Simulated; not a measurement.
# One crystal, many levels of theory: Ge5H (hydrogen-terminated (111) film, 10 layers), part 2 of 2

Wanted: a ladder of band gaps for Ge5H (hydrogen-terminated (111) film, 10 layers), cheapest first.

Density functionals, hybrids and G0W0, plane waves, PAW. Known limits of the many-body steps: not at the basis limit; coarse mesh for a sheet; no spin-orbit coupling.

So far. Step 3 (PBEsol+SOC on the 6×6×1 mesh): The gap stands −0.10 eV against PBEsol. Step 4 (HSE06 on the 6×6×1 mesh): The gap stands +0.70 eV against PBEsol.

In doubt: masses and optical values from hybrid runs of this build are listed as unsure (step 6), which bears on the screening that GW takes from such a start.

## Step 5: G0W0@PBEsol, 6×6×1 mesh, 1165 empty bands, screening to 75 eV, PAW set soft_1 files

G0W0 replaces the xc potential by the self-energy, built once from these orbitals. Only a window of levels is corrected, while the sums run over the empty bands that the input names. This step takes PAW set soft_1 files.

This step: G0W0 on PBEsol, plane waves, PAW; PAW set soft_1.

Contents of input.yaml:

```yaml
crystal:
  lattice:
    - [4.000810168, 0.0, 0.0]
    - [-2.000405084, 3.4648032412, 0.0]
    - [0.0, 0.0, 57.0]
  atoms:
    - { symbol: Ge, position: [0.3333333333, 0.6666666667, 0.3788484004] }
    - { symbol: Ge, position: [0.0, 0.0, 0.3925667021] }
    - { symbol: Ge, position: [0.0, 0.0, 0.4354536141] }
    - { symbol: Ge, position: [0.6666666667, 0.3333333333, 0.4498048235] }
    - { symbol: Ge, position: [0.6666666667, 0.3333333333, 0.4928244269] }
    - { symbol: Ge, position: [0.3333333333, 0.6666666667, 0.5071755731] }
    - { symbol: Ge, position: [0.3333333333, 0.6666666667, 0.5501951765] }
    - { symbol: Ge, position: [0.0, 0.0, 0.5645463859] }
    - { symbol: Ge, position: [0.0, 0.0, 0.6074332979] }
    - { symbol: Ge, position: [0.6666666667, 0.3333333333, 0.6211515996] }
    - { symbol: H, position: [0.3333333333, 0.6666666667, 0.3516051831] }
    - { symbol: H, position: [0.6666666667, 0.3333333333, 0.6483948169] }
  periodic: [true, true, false]
kpoints:
  mp_grid: { grid: [6, 6, 1] }
hamiltonian:
  xc: pbesol
  pseudopotentials: { kind: paw, paw: { folder: soft_1 }, xc_functional: pbe }
scf:
  occupations: { method: fixed }
  convergence: { dr2_threshold: 1.0e-10 }
gw:
  n_empty_bands: 1165
  ecut_chi: 75.0
  qp_bands: [v4, c4]
  qp_kpoints: band_edges
  screening: { model: contour_deformation }
```

Run with:

```
> dft run input.yaml --threads 3 --pin off --max-ram 92160MiB --backend cuda --events-out ev --progress --plain --runs-dir out --devices 1 --max-vram 13GiB
```

Numbers of over 12 decimals in the logs are rounded to 6 here.

Log:

```text
GPUs: using 1 of 1 available (devices: 1).
[...]
GPU FFT provider: cuFFT
GPU libraries: cuBLAS 13.8.2, cuFFT 12.4.0, cuSOLVER 12.3.4
Crystal: 12 atoms, lattice volume = 790.135 Å³
Basis set: ecut = 420 eV, 15563 PW (Γ)
Bands: 86, of which v1, the nominal top of the filled ones, is band 71 counted from 1 (70 counted from 0)
Symmetry: 12 space group operations
[...]
k-points: 7 of 36
[...]
3    75     -3.0203    -7.2989    -3.6680   -11.1006  0.7234    -2.8854    -2.8866  root *
[...]
6    72     -2.3629    -7.7240    -3.8358   -11.7466  0.7210    -2.1723    -2.1762  root
     6    73     -2.3629    -7.7240    -3.8358   -11.7466  0.7210    -2.1723    -2.1762  root
     6    74     -2.3165    -7.7535    -3.8549   -11.8132  0.7205    -2.1069    -2.1116  root
     6    75     -1.3491    -8.0443    -4.1810   -12.5455  0.7016    -1.0178    -1.0288  root
[key lines of the parts left out:]
SCF converged after 12 iterations
Free energy (F): -42565.639092 eV
Fermi energy:    -4.278173 eV
```

Run time: 3 min. Hardware: 1 × NVIDIA H100 80GB HBM3 (shared by 6 runs) with 3 threads of AMD EPYC 7R13 (Zen 3), shared host; peak memory 5.6 GiB; 4.5 min of CPU time.

This step gave:

- bands summed: 1236
- plane waves in the screening matrix: 1143
- G0W0 gap on the mesh: 0.8535 eV
- k of the valence top: 0, 0, 0
- k of the conduction bottom: 0, 0, 0
- starting gap on the mesh: 0.2996 eV
- least direct G0W0 gap on the computed points: 0.8535 eV

The gap on the mesh goes from 0.30 eV to 0.85 eV, a correction of +0.55 eV. Between the two edge states, bare exchange in place of the xc potential would open the gap by 4.67 eV, and correlation takes back 4.12 eV.

## Step 6: G0W0@HSE06, 6×6×1 mesh, 541 empty bands, screening to 45 eV, PAW set soft_1 files

One-shot GW remembers its start. Another functional's orbitals and levels show by how much. Bands and cutoff are not those of the step before, so part of the change comes from them.

This step: G0W0 on HSE06, plane waves, PAW; PAW set soft_1.

Edit input.yaml of step 5 so:

```diff
@@ -22,10 +22,9 @@
 hamiltonian:
-  xc: pbesol
-  pseudopotentials: { kind: paw, paw: { folder: soft_1 }, xc_functional: pbe }
+  xc: hse06
+  pseudopotentials: { kind: paw, paw: { folder: soft_1 } }
 scf:
   occupations: { method: fixed }
-  convergence: { dr2_threshold: 1.0e-10 }
 gw:
-  n_empty_bands: 1165
-  ecut_chi: 75.0
+  n_empty_bands: 541
+  ecut_chi: 45
   qp_bands: [v4, c4]
```

Log:

```text
GPUs: using 1 of 1 available (devices: 1).
[...]
GPU FFT provider: cuFFT
GPU libraries: cuBLAS 13.8.2, cuFFT 12.4.0, cuSOLVER 12.3.4
Crystal: 12 atoms, lattice volume = 790.135 Å³
Basis set: ecut = 420 eV, 15563 PW (Γ)
Bands: 86, of which v1, the nominal top of the filled ones, is band 71 counted from 1 (70 counted from 0)
Symmetry: 12 space group operations
[...]
k-points: 7 of 36
[...]
0    74     -3.2396   -10.8889    -2.9932   -14.4884  0.7802    -2.6239    -2.6334  root
     0    75     -3.1121   -10.6689    -3.0687   -14.2852  0.7795    -2.5572    -2.5646  root
[...]
6    72     -2.0190    -7.3932    -3.4568   -11.0270  0.7795    -1.8413    -1.8420  root
     6    73     -2.0190    -7.3932    -3.4568   -11.0270  0.7795    -1.8413    -1.8420  root
     6    74     -1.9547    -7.4150    -3.4636   -11.0687  0.7790    -1.7640    -1.7647  root
     6    75     -0.8847    -7.6467    -3.6700   -11.6187  0.7649    -0.5795    -0.5827  root
[key lines of the parts left out:]
Free energy (F): -42989.956149 eV
Fermi energy:    -4.626159 eV
```

The job ended after 5.1 min (1 × NVIDIA H100 80GB HBM3 (shared by 6 runs) with 3 threads; peak memory 4.4 GiB; 6.6 min of CPU time).

Numbers from this step:

- bands summed: 612
- plane waves in the screening matrix: 531
- G0W0 gap on the mesh: 1.276 eV
- k of the valence top: 0, 0, 0
- k of the conduction bottom: 0, 0, 0
- starting gap on the mesh: 1.001 eV
- least direct G0W0 gap on the computed points: 1.276 eV

Against the run with 6×6×1 mesh, 1165 empty bands, screening to 75 eV, PAW set soft_1 files on PBEsol, the gap moves by +0.42 eV, while the start moved by +0.70 eV.

## Step 7: The ladder

Times are wall times on 1 × NVIDIA H100 80GB HBM3 (shared by 6 runs) with 3 threads of AMD EPYC 7R13 (Zen 3), shared host, good to a factor of about two. G0W0 rows are gaps on the mesh, lowered by the amount that the mesh misses the start's edges, a rough step that assumes the same correction there, and left as they are where G0W0 moved an edge. Each GW time includes its own self-consistent start, and the row with a band path holds that path's cost.

```
      level   mesh  empty bands, cutoff  gap (eV)  least direct gap (eV)     time
     PBEsol  6×6×1                    -      0.30                   0.30     15 s
 PBEsol+SOC  6×6×1                    -      0.20                   0.20     14 s
      HSE06  6×6×1                    -      1.00                   1.00    2 min
G0W0@PBEsol  6×6×1          1165, 75 eV      0.85                      -    3 min
 G0W0@HSE06  6×6×1           541, 45 eV      1.28                      -  5.1 min
```

## Step 8: Outcome

```
PBEsol           : 0.30 eV
PBEsol+SOC       : 0.20 eV
HSE06            : 1.00 eV
G0W0@PBEsol      : 0.85 eV (1236 bands)
G0W0@HSE06       : 1.28 eV (612 bands)
how G0W0 is read : gap on the mesh, lowered by the amount that the mesh misses the start's edges, a rough step that assumes the same correction there
known limits     : not at the basis limit; coarse mesh for a sheet; no spin-orbit coupling
```

**Reading.** The lowest rung within 0.25 eV of G0W0@PBEsol is HSE06 (1.00 eV), though that yardstick moves with the start of G0W0. Of the functionals, HSE06 lies nearest G0W0@PBEsol (+0.15 eV). The G0W0 values span 0.42 eV over their starting points, which themselves span 0.70 eV; the highest and lowest are at different counts of bands, so the spread is not like for like. Spin-orbit coupling changes the PBEsol gap by −0.10 eV; only rows marked SOC hold it. The G0W0 rows differ in bands and cutoff, so their differences hold a basis part of either sign. Bands and cutoff are finite, so the gap is not at the basis limit. The miss can reach some tenths of an eV and take either sign; the mesh is an error of its own. In a film the band edges may be surface states, so its gap need not approach the bulk's. At these cutoffs the gaps of films stand short of the band limit, often by tenths of an eV, while the trend with thickness is less touched. The mesh in the plane is coarse for a sheet; gap and any exciton binding can still move on denser ones.

[Paths, hosts, dates, memory and timing lines, banners, echoed tables and standing remarks are left out of the program output.]

[Logs are printed without paths, hosts, clocks, repeated set-up lines and the standing remarks that a program may print on its own settings, such as how far it seeks lower states.]

[Runs of the session that timed out or met a known fault of the program may be left out.]

[Cells called generated may have been cut or substituted from an entry of the Crystallography Open Database or the Materials Project.]

[Hosts, paths, dates, database ids (printed as entryN), source tags and the programs' standing remarks are cut or masked in the printed files.]
